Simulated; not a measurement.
**What other settings do to the phonons of SnSe (model cell, started as zinc blende)**

Wanted: the effect of changed and faulty phonon settings on SnSe (model cell, started as zinc blende).

Calculated with an electronic-structure code; DFT PBEsol, scalar-relativistic, plane waves, PAW.

The structure was built from a prototype and need not be the compound's stable phase.

## (1) Starting point

Symmetry: F-43m, No. 216, cubic system. The conventional cell has a = 6.659 Å, b = 6.659 Å, c = 6.659 Å, α = 90.00°, β = 90.00°, γ = 90.00°. Nearest to Sn lie 4 Se at 2.88 Å. Nearest to Se lie 4 Sn at 2.88 Å. Farther neighbours and most contacts between anions are not listed.

## (2) Linear response at the zone centre

The cell comes from relaxations at this level that are not shown. The zone centre comes first: it holds the modes that light can see, as far as symmetry allows. No field response is asked, since the mesh shows no gap.

File input.yaml:

```yaml
crystal:
  lattice:
    - [0.0, 3.3296317145, 3.3296317145]
    - [3.3296317145, 0.0, 3.3296317145]
    - [3.3296317145, 3.3296317145, 0.0]
  atoms:
    - { symbol: Sn, position: [0.0, 0.0, 0.0] }
    - { symbol: Se, position: [0.25, 0.25, 0.25] }
kpoints:
  mp_grid: { grid: [12, 12, 12] }
hamiltonian:
  xc: pbesol
scf:
  occupations: { method: methfessel_paxton, width: 0.15 }
output:
  eigenvalues: true
phonons:
  method: dfpt
```

The run is started by

```sh
dft run input.yaml --threads 4 --pin off --max-ram 7168MiB --backend cpu --events-out ev --progress --plain --runs-dir out
```

Numbers of over 12 decimals in the logs are rounded to 6 here.

What it wrote:

```text
zone centre: on kpoints.mp_grid the ground state, and the responses unless they are solved on pairs of k-points, stand on 163 of the mesh's 1728 k-points, reduced under 8 symmetry operations, with k and −k counted as one. Each operation leaves every solved displacement unchanged or reverses it
Engine: dft, aarch64-unknown-linux-gnu
Pseudopotentials: kind: paw
Pseudopotential: Sn, paw, valence charge 14, recommended cutoff 420 eV (normal), Sn.paw
Pseudopotential: Se, paw, valence charge 16, recommended cutoff 420 eV (normal), Se.paw
Functional definition: PBEsol
  exchange = pbesol_x
  correlation = pbesol_c
Crystal: 2 atoms, lattice volume = 73.828 Å³
Basis set: ecut = 420 eV, 1459 PW (Γ), exchange–correlation on 64×64×64 points (8 copies of the dense FFT grid, shifted against one another)
Bands: 19, of which v1, the nominal top of the filled ones, is band 15 counted from 1 (14 counted from 0)
Symmetry: 24 space group operations
k-points: 163 of 1728 (irreducible under 8 space group operations, time reversal used)
Non-local potential: Sn, projectors of the file, l = 0: 2, l = 1: 2, l = 2: 2, l = 3: 2
Non-local potential: Se, projectors of the file, l = 0: 2, l = 1: 2, l = 2: 3, l = 3: 1
PAW form: soft (Blöchl's): semilocal exchange-correlation on the pseudo side does not see the compensation charge
PAW frozen core: Sn, regenerated for the run's functional, and the local potential with it (the file was generated under x = pbe(κ = 0.804, μ = 0.219515), c = pbe(β = 0.066725))
PAW frozen core: Se, regenerated for the run's functional, and the local potential with it (the file was generated under x = pbe(κ = 0.804, μ = 0.219515), c = pbe(β = 0.066725))
PAW one-centre angular grid: Sn, 590 points (default); XC on 64 Gauss nodes
PAW one-centre angular grid: Se, 590 points (default); XC on 64 Gauss nodes
Initial density: superposition of atomic densities (neutral atoms: chi_scale 0, normalization atom), corrected by the library's trained network
Initial wavefunctions: pseudopotential atomic-orbital guess
Functional: x = pbesol(κ = 0.804, μ = 0.123457), c = pbesol(β = 0.046)
SCF iter   1: F=—  HF=-11374.195551 eV  |F-HF|=—  |Δ(HF+E_count)|=         —  Δρ=1.47e-3  dr2=1.22e-3  ethr=1.77e-3  ⟨swp⟩=5.5  Hψ=14843  notcnv=0
preconditioner: auto → none  [insulator: Δε(μ)=0.106 eV  Ē_g=8.772 eV  σ=0.150 eV  W_gap=0.56  n_scr=14 (ndim 8)  ℏωp=13.7 eV  f_vac=0.183  D(μ)=0.46/eV (n_scr^D=0)  ε∞_Penn≈3.4]
SCF iter   2: F=—  HF=-11374.194206 eV  |F-HF|=—  |Δ(HF+E_count)|=   1.34e-3  S|Δr|=    0.00e0  Δρ=6.23e-4  dr2=1.90e-4  ethr=4.07e-6  ⟨swp⟩=2.1  Hψ=6880  notcnv=0
SCF iter   3: F=—  HF=-11374.194429 eV  |F-HF|=—  |Δ(HF+E_count)|=   2.23e-4  S|Δr|=    0.00e0  Δρ=2.45e-4  dr2=8.01e-5  ethr=6.33e-7  ⟨swp⟩=2.0  Hψ=5563  notcnv=0
SCF iter   4: F=—  HF=-11374.194443 eV  |F-HF|=—  |Δ(HF+E_count)|=   1.38e-5  S|Δr|=    0.00e0  Δρ=8.30e-5  dr2=7.14e-6  ethr=2.67e-7  ⟨swp⟩=2.0  Hψ=3916  notcnv=0
SCF iter   5: F=—  HF=-11374.194458 eV  |F-HF|=—  |Δ(HF+E_count)|=   1.45e-5  S|Δr|=    0.00e0  Δρ=4.43e-5  dr2=1.61e-6  ethr=2.38e-8  ⟨swp⟩=2.0  Hψ=4748  notcnv=0
SCF iter   6: F=—  HF=-11374.194459 eV  |F-HF|=—  |Δ(HF+E_count)|=   1.79e-6  S|Δr|=    0.00e0  Δρ=6.31e-6  dr2=4.82e-8  ethr=5.37e-9  ⟨swp⟩=2.0  Hψ=4748  notcnv=0
SCF iter   7: F=—  HF=-11374.194459 eV  |F-HF|=—  |Δ(HF+E_count)|=   1.16e-7  S|Δr|=    0.00e0  Δρ=2.26e-6  dr2=2.37e-9  ethr=1.61e-10  ⟨swp⟩=2.1  Hψ=4768  notcnv=0
SCF iter   8: F=—  HF=-11374.194459 eV  |F-HF|=—  |Δ(HF+E_count)|=  5.53e-10  S|Δr|=    0.00e0  Δρ=4.45e-7  dr2=1.30e-10  ethr=7.92e-12  ⟨swp⟩=2.0  Hψ=4748  notcnv=0
SCF iter   9: F=—  HF=-11374.194459 eV  |F-HF|=—  |Δ(HF+E_count)|=  4.73e-11  S|Δr|=    0.00e0  Δρ=1.23e-7  dr2=1.07e-11  ethr=1.00e-12  ⟨swp⟩=2.0  Hψ=3941  notcnv=0
SCF iter  10: F=-11374.194459 eV  HF=-11374.194459 eV  |F-HF|=3.64e-12  |Δ(HF+E_count)|=  7.28e-12  S|Δr|=    0.00e0  Δρ=1.23e-8  dr2=5.67e-14  ethr=1.00e-12  ⟨swp⟩=5.9  Hψ=12188  notcnv=0
the search or the solves at the SCF's close seem to have found levels that the self-consistency loop had missed (the run counts 2). By its estimate they hold under 1e-12 electrons; where the run keeps them, the occupations were computed again with them
SCF 1 converged in 10 iterations: F = -11374.194459 eV  dr2 = 5.67e-14
  greatest PAW one-centre occupation: 1.000 electrons in one spin orbital (limit 2), on the Se atom at site 1 (counted from 0), in its partial waves of l = 2
DFPT response loops at Γ: preconditioner auto → none (partly filled bands, converged f_vac=0.186); β = 0.50; Broyden in place of MSR1
SCF converged after 10 iterations
Stability not checked: this state was not tested for a lower state beside it, because cold or Methfessel-Paxton smearing, or corrected tetrahedra, fill the levels in a way that the test cannot read (fill_not_monotonic; see scf.lower_state_search)
Free energy (F): -11374.194459 eV
Harris-Foulkes:  -11374.194459 eV  (|F-HF|=3.64e-12)
Internal energy: -11374.194713 eV  (E = F + TS)
E sigma→0 (E₀):  -11374.194523 eV
Entropy (-TS):   0.000254 eV (0.127 meV/atom)
Fermi energy:    5.683654 eV
--- Per-component energies (eV) ---
  E_band       = -578.710660
  E_kinetic    = 303.142060
  E_local      = -4095.488406  (includes V_loc(G=0)·N_el)
  E_nonlocal   = -623.913250
  E_hartree    = 2080.942138
  E_xc         = -482.660187
  E_vxc        = -194.536072  (∫ρ·V_xc dr)
  E_paw        = -5928.499988  (= ΣΔE_a)
  E_vpaw       = -129.798696  (= ΣTr[D̂ρ^β])
  E_aug_tail   = -0.000578  (compensation charges beyond the density's cutoff)
  E_ewald      = -2629.009793
  E_core_change = 1.293290  (= ΣΔE_core)
  E_smearing   = 0.000254  (= −TS)
  E_closure    = -0.000000  (closes the sum)
  Σ components = -11374.194459   (vs F -11374.194459, Δ=0.00e0)
--- Band table (eV; the first three rows and the last of 163) ---
  k-point 0: bands = [... 11 lower, 0.4099, 3.3173, 3.3173, 3.3173, 7.1369, 7.1369, 7.1369, 10.3761]
  k-point 1: bands = [... 11 lower, 0.2268, 3.2724, 3.2724, 3.4100, 7.1114, 7.2151, 7.2151, 10.6786]
  k-point 2: bands = [... 11 lower, -0.2112, 3.1580, 3.1580, 3.5580, 7.1946, 7.4109, 7.4109, 11.3503]
  k-point 162: bands = [... 11 lower, -1.8531, 1.7343, 1.8234, 5.7821, 7.3005, 7.7895, 9.5890, 11.0551]
--- Phonons (Γ-DFPT): 2 representative perturbations + reference, on 163 of 1728 k-points (Σ response iterations 6) ---
  k mesh reduced under 8 symmetry operations, with k and −k counted as one. Each operation leaves every solved displacement unchanged or reverses it
  ASR residual: 1.836e-5 → 0.000e0 eV/Å²; symmetrization residual: 5.240e-6 eV/Å²
  ASR residual per site (eV/Å²): 1.84e-5 9.78e-6
  Γ frequencies (cm⁻¹): 0.00 0.00 0.00 116.60 116.60 116.60
  non-analytic LO–TO correction: not included (Born effective charges unavailable; polar crystals: no LO–TO splitting at Γ)
```

The job ended after 18 s (4 threads of Arm Neoverse V2, shared host; peak memory 0.93 GiB; 69 s of CPU time).

This step gave:

```yaml
volume_per_atom: 36.91 Å³
gap_on_the_k_mesh: 0 eV
sum_rule_residual_before_enforcement: 1.84e-5 eV/Å²
point_group: -43m
highest_optical_mode_at_the_zone_centre_no_lo_to_term: 116.6 cm⁻¹
lowest_optical_zone_centre_mode: 116.6 cm⁻¹
```

Patterns of degenerate modes are one choice out of their space. Modes at Γ, with each element's share of the kinetic energy:

| mode | frequency (cm⁻¹) | symmetry | Sn % | Se % |
| --- | --- | --- | --- | --- |
| 1 | 0.0 | acoustic | 60 | 40 |
| 2 | 0.0 | acoustic | 60 | 40 |
| 3 | 0.0 | acoustic | 60 | 40 |
| 4 | 116.6 | T2 | 40 | 60 |
| 5 | 116.6 | T2 | 40 | 60 |
| 6 | 116.6 | T2 | 40 | 60 |

Displacements in mode 6 (116.6 cm⁻¹), the largest set to 1:
```
Sn1  0.00 -0.67  0.00
Se2  0.00  1.00  0.00
```

Before it was imposed, the acoustic sum rule was missed by 1.8e-5 eV/Å². Small misses are needed for a sound result but don't prove that mesh and cutoff are converged. The lowest optical mode is real, 117 cm⁻¹.

## (3) The dispersion

Stability and thermal properties need the whole zone. Linear response on a 4×4×4 q mesh gives force constants as far as a supercell of that size would.

input.yaml: that of step 2 with these lines changed.

```diff
@@ -18 +18,8 @@
   method: dfpt
+  qmesh: [4, 4, 4]
+  temperatures: { t_max: 1000, t_step: 50 }
+  qpath:
+    path:
+      - [[0.0, 0.0, 0.0], [-0.5, -0.5, 0.0], [-0.375, -0.375, 0.25]]
+      - [[-0.375, 0.0, 0.375], [0.0, 0.0, 0.0], [0.0, 0.0, 0.5], [-0.5, -0.25, 0.25], [-0.5, -0.5, 0.0]]
+    npoints: 10
```

What it wrote:

```text
Warning: phonons: the dynamical matrix that this run interpolates holds no multipole term above the dipole-dipole one, and a site of this crystal is no centre of inversion, so its interpolated transverse optical and acoustic branches and sound speeds can stay off near Gamma, and the density of states and the thermodynamics with them. What a run solves at a wave vector of phonons.qpoints, Gamma apart, where the deck admits one, is free of this, and under fd what a larger phonons.supercell samples
[...]
Crystal: 2 atoms, lattice volume = 73.828 Å³
Basis set: ecut = 420 eV, 1459 PW (Γ), exchange–correlation on 64×64×64 points (8 copies of the dense FFT grid, shifted against one another)
Bands: 19, of which v1, the nominal top of the filled ones, is band 15 counted from 1 (14 counted from 0)
Symmetry: 24 space group operations
k-points: 72 of 1728 (time reversal used)
[...]
SCF iter   1: F=—  HF=-11374.195529 eV  |F-HF|=—  |Δ(HF+E_count)|=         —  Δρ=1.48e-3  dr2=1.23e-3  ethr=1.77e-3  ⟨swp⟩=5.5  Hψ=6535  notcnv=0
[...]
SCF iter  10: F=-11374.194459 eV  HF=-11374.194459 eV  |F-HF|=3.64e-12  |Δ(HF+E_count)|=    0.00e0  S|Δr|=    0.00e0  Δρ=1.22e-8  dr2=5.50e-14  ethr=1.00e-12  ⟨swp⟩=5.9  Hψ=5347  notcnv=0
[...]
SCF 1 converged in 10 iterations: F = -11374.194459 eV  dr2 = 5.50e-14
[...]
iter 1 solved again at ethr=1.96e-7 eV; its pass at ethr=3.10e-3 eV (dr2=5.88e-5 eV) is discarded
SCF iter   1: F=—  HF=-11374.194460 eV  |F-HF|=—  |Δ(HF+E_count)|=         —  Δρ=5.89e-7  dr2=2.31e-10  ethr=1.96e-7  ⟨swp⟩=3.0  Hψ=9782  notcnv=0
eigensolver tolerance schedule: the retry pair's looser diagonalisation over-reported the residual by 254364.51 of it (diagonalisation noise at an unbounded share of the residual, at the tolerance the schedule requests for it); recorded, not acted on — ethr = c·dr2/N_el stays at c = 1.0e-1
[...]
SCF iter   2: F=—  HF=-11374.194459 eV  |F-HF|=—  |Δ(HF+E_count)|=   4.97e-7  S|Δr|=    0.00e0  Δρ=4.12e-7  dr2=2.27e-10  ethr=1.00e-12  ⟨swp⟩=4.0  Hψ=3732  notcnv=0
[...]
SCF iter   5: F=-11374.194459 eV  HF=-11374.194459 eV  |F-HF|=3.64e-12  |Δ(HF+E_count)|=  3.64e-12  S|Δr|=    0.00e0  Δρ=9.87e-8  dr2=6.48e-12  ethr=1.00e-12  ⟨swp⟩=2.7  Hψ=3339  notcnv=0
SCF 2 converged in 5 iterations: F = -11374.194459 eV  dr2 = 6.48e-12
phonons: the bands overlap, so this run is a metal and interpolates without the dipole-dipole term. If the crystal is really an insulator or semiconductor, its LO-TO splitting is missing
NSCF: frozen V_eff on 72 k-points
WARN: eigensolver did not converge in 3 slots of this pass, the one above among them; of largest residual over every band (k=15): 1 band(s) unlocked (lowest unlocked band 18, counted from 0; max residual 1.12e-4 eV among the unlocked bands, 1.12e-4 eV over every band); of lowest unlocked band (k=15): band 18
[...]
DFPT response loops at q = (0, 0, 0) (fractional): preconditioner auto → none (partly filled bands, converged f_vac=0.186); β = 0.50; Broyden in place of MSR1
[...]
SCF converged after 10 iterations
[...]
Free energy (F): -11374.194459 eV
[...]
Internal energy: -11374.194713 eV  (E = F + TS)
E sigma→0 (E₀):  -11374.194523 eV
Entropy (-TS):   0.000254 eV (0.127 meV/atom)
Fermi energy:    5.683654 eV
[...]
--- Band table (eV; the first three rows and the last of 72) ---
  k-point 0: bands = [... 11 lower, 0.4099, 3.3173, 3.3173, 3.3173, 7.1369, 7.1369, 7.1369, 10.3761]
  k-point 1: bands = [... 11 lower, 0.2268, 3.2724, 3.2724, 3.4100, 7.1114, 7.2151, 7.2151, 10.6786]
  k-point 2: bands = [... 11 lower, -0.2112, 3.1580, 3.1580, 3.5580, 7.1946, 7.4109, 7.4109, 11.3503]
  k-point 71: bands = [... 11 lower, -1.8531, 1.7343, 1.8234, 5.7821, 7.3005, 7.7895, 9.5890, 11.0551]
--- Phonons (Γ-DFPT): 2 representative perturbations + reference (Σ response iterations 6) ---
  ASR residual: 1.855e-5 → 0.000e0 eV/Å²; symmetrization residual: 5.360e-6 eV/Å²
  ASR residual per site (eV/Å²): 1.86e-5 9.78e-6
  Γ frequencies (cm⁻¹): 0.00 0.00 0.00 116.60 116.60 116.60
--- Phonons (arbitrary-q DFPT): 8 irreducible q on the 4×4×4 mesh ---
  q = [0.0000, 0.0000, 0.0000] (star 1, of the zone-centre solve; hermiticity 4.52e-6, symmetrization 9.71e-12): -0.00 0.00 0.00 116.60 116.60 116.60
  q = [0.0000, 0.0000, 0.2500] (star 8, 2 solved perturbations on 936 of 1728 k-point pairs; hermiticity 4.60e-6, symmetrization 6.09e-9): -18.78 -18.78 41.87 115.12 115.12 135.16
[...]
q = [0.0000, 0.2500, 0.2500] (star 6, 4 solved perturbations in 1608 linear systems a pass and spin channel, the states on 510 of 1728 k-point pairs; hermiticity 3.16e-6, symmetrization 1.24e-8): -49.60 -49.60 65.24 98.15 98.15 134.34
[...]
sum rule: each row above includes the acoustic sum rule's correction from the zone centre's row sums; it moved no ω² by more than (0.21 cm⁻¹)²
  mesh force constants: q→R imaginary residual 1.22e-18; ASR residual 1.855e-5 → 0.000e0 eV/Å²; symmetrization residual 2.665e-15 eV/Å²
  interpolated dispersion: 62 rows × 6 modes
  density of states and harmonic sums: on the 16×16×16 q-mesh, interpolated from the force constants of a 4×4×4 supercell (no non-analytic term)
  largest difference from the sums on the solved wave vectors: F 6.92e-3 eV, S 8.75e-6 and C_V 1.83e-6 eV/K
  zero-point energy: 0.025235 eV/cell   skipped modes (ω ≤ 0): 289, of them read as no rigid motion or as one in doubt: 286 (1.994e0 modes/cell left out, lowest -57.80 cm⁻¹)   left out of the sums: 3.32e-1 of the cell's modes: C_V's classical limit lies that fraction below 3 k_B per atom; for a crystal, a wire or a layer, F and S can be off by more, and a phonons.interpolated_qmesh denser along its periods is the remedy for the sampling
```

Wall time 7.6 min (4 threads); peak memory 4.3 GiB; 30 min of CPU time.

Numbers from this step:

| Property | Result |
| --- | --- |
| sum-rule residual before enforcement | 1.86e-5 eV/Å² |
| lowest frequency on the path | -57.80 cm⁻¹ |
| highest frequency on the path or at a solved wavevector | 136.7 cm⁻¹ |
| lowest mode on the q mesh (acoustic modes at Γ apart) | -57.8 cm⁻¹ |

Frequencies (cm⁻¹) solved at each irreducible wavevector; negative means imaginary. Frequencies by wavevector, by row:

| q in reciprocal lattice units | star | mode 1 | mode 2 | mode 3 | mode 4 | mode 5 | mode 6 |
| --- | --- | --- | --- | --- | --- | --- | --- |
| 0 0 0 | 1 | 0 | 0 | 0 | 116.6 | 116.6 | 116.6 |
| 0 0 0.25 | 8 | -18.8 | -18.8 | 41.9 | 115.1 | 115.1 | 135.2 |
| 0 0 -0.5 | 4 | -18.6 | -18.6 | 79.1 | 113.3 | 113.3 | 131.4 |
| 0 0.25 0.25 | 6 | -49.6 | -49.6 | 65.2 | 98.2 | 98.2 | 134.3 |
| 0 0.25 -0.5 | 24 | -37.4 | -37.4 | 88.1 | 97.3 | 98.1 | 128.3 |
| 0 0.25 -0.25 | 12 | -44.5 | -19.9 | 71.5 | 101.4 | 110.8 | 125.7 |
| 0 -0.5 -0.5 | 3 | -57.8 | -57.8 | 79 | 79 | 95.4 | 112 |
| 0.25 -0.5 -0.25 | 6 | -50.8 | -35 | 81.9 | 90.8 | 110.1 | 115.2 |

Symmetry leaves 8 wavevectors to solve. The lowest mode among them, the acoustic zeros apart, lies at q = (0, -0.5, -0.5) and is imaginary, 57.8i cm⁻¹, so the energy falls along it.

## (4) Test: SCF threshold 1e-05 eV

The change under test: SCF threshold 1e-05 eV. Left out, the threshold of a response run is 1e-10 eV or tighter, since second derivatives need a tighter ground state than energies do; the typed value is looser. Against the base run the input also has a 2×2×2 q mesh and a cap on SCF iterations.

input.yaml: that of step 3 with these lines changed.

```diff
@@ -14,2 +14,4 @@
   occupations: { method: methfessel_paxton, width: 0.15 }
+  max_iter: 90
+  convergence: { dr2_threshold: 1.0e-05 }
 output:
@@ -18,3 +20,3 @@
   method: dfpt
-  qmesh: [4, 4, 4]
+  qmesh: [2, 2, 2]
   temperatures: { t_max: 1000, t_step: 50 }
```

What it wrote:

```text
[...]
Crystal: 2 atoms, lattice volume = 73.828 Å³
Basis set: ecut = 420 eV, 1459 PW (Γ), exchange–correlation on 64×64×64 points (8 copies of the dense FFT grid, shifted against one another)
Bands: 19, of which v1, the nominal top of the filled ones, is band 15 counted from 1 (14 counted from 0)
Symmetry: 24 space group operations
k-points: 72 of 1728 (time reversal used)
[...]
SCF iter   1: F=—  HF=-11374.195529 eV  |F-HF|=—  |Δ(HF+E_count)|=         —  Δρ=1.48e-3  dr2=1.23e-3  ethr=1.77e-3  ⟨swp⟩=5.5  Hψ=6535  notcnv=0
[...]
SCF iter   4: F=-11374.194455 eV  HF=-11374.194443 eV  |F-HF|=1.22e-5  |Δ(HF+E_count)|=   1.44e-5  S|Δr|=    0.00e0  Δρ=8.34e-5  dr2=7.22e-6  ethr=3.33e-8  ⟨swp⟩=10.1  Hψ=11146  notcnv=0
SCF 1 converged in 4 iterations: F = -11374.194455 eV  dr2 = 7.22e-6
[...]
SCF iter   2: F=-11374.194458 eV  HF=-11374.194454 eV  |F-HF|=4.42e-6  |Δ(HF+E_count)|=   1.11e-5  S|Δr|=    0.00e0  Δρ=4.78e-5  dr2=2.60e-6  ethr=2.43e-8  ⟨swp⟩=5.3  Hψ=4912  notcnv=0
SCF 2 converged in 2 iterations: F = -11374.194458 eV  dr2 = 2.60e-6
[...]
SCF converged after 4 iterations
[...]
Free energy (F): -11374.194455 eV
[...]
Internal energy: -11374.194684 eV  (E = F + TS)
E sigma→0 (E₀):  -11374.194512 eV
Entropy (-TS):   0.000229 eV (0.114 meV/atom)
Fermi energy:    5.681646 eV
[...]
--- Band table (eV; the first three rows and the last of 72) ---
  k-point 0: bands = [... 11 lower, 0.4079, 3.3165, 3.3165, 3.3165, 7.1358, 7.1358, 7.1358, 10.3696]
  k-point 1: bands = [... 11 lower, 0.2248, 3.2715, 3.2715, 3.4090, 7.1099, 7.2140, 7.2140, 10.6724]
  k-point 2: bands = [... 11 lower, -0.2131, 3.1571, 3.1571, 3.5569, 7.1925, 7.4097, 7.4097, 11.3444]
  k-point 71: bands = [... 11 lower, -1.8548, 1.7334, 1.8221, 5.7811, 7.2991, 7.7856, 9.5875, 11.0531]
[...]
ASR residual: 3.188e-2 → 0.000e0 eV/Å²; symmetrization residual: 2.011e-7 eV/Å²
  ASR residual per site (eV/Å²): 1.75e-3 3.19e-2
  Γ frequencies (cm⁻¹): 0.00 0.00 0.00 116.57 116.57 116.57
--- Phonons (arbitrary-q DFPT): 3 irreducible q on the 2×2×2 mesh ---
[...]
interpolated dispersion: 62 rows × 6 modes
[...]
```

Run time: 80 s. Hardware: 4 threads; peak memory 1.7 GiB.

This step gave:

```yaml
sum_rule_residual_before_enforcement: 0.03188 eV/Å²
lowest_frequency_on_the_path: -57.81 cm⁻¹
highest_frequency_on_the_path_or_at_a_solved_wavevector: 131.3 cm⁻¹
lowest_mode_on_the_q_mesh_acoustic_modes_at_gamma_apart: -57.81 cm⁻¹
```

Frequencies (cm⁻¹) solved at each irreducible wavevector; negative means imaginary. Frequencies by wavevector, by row:

| q in reciprocal lattice units | star | mode 1 | mode 2 | mode 3 | mode 4 | mode 5 | mode 6 |
| --- | --- | --- | --- | --- | --- | --- | --- |
| 0 0 0 | 1 | 0 | 0 | 0 | 116.6 | 116.6 | 116.6 |
| 0 0 -0.5 | 4 | -18.6 | -18.6 | 79.1 | 113.3 | 113.3 | 131.3 |
| 0 -0.5 -0.5 | 3 | -57.8 | -57.8 | 79 | 79 | 95.3 | 111.8 |

Patterns of degenerate modes are one choice out of their space. Modes at Γ, with each element's share of the kinetic energy:

(Unchanged from step 2.)

With SCF threshold 1e-05 eV the modes at Γ move by less than 0.1 cm⁻¹.

[end of part 1 of 2]

[Logs are printed without paths, hosts, clocks, repeated set-up lines and the standing remarks that a program may print on its own settings, such as how far it seeks lower states.]

[Hosts, paths, dates, database ids (printed as entryN), source tags and the programs' standing remarks are cut or masked in the printed files.]
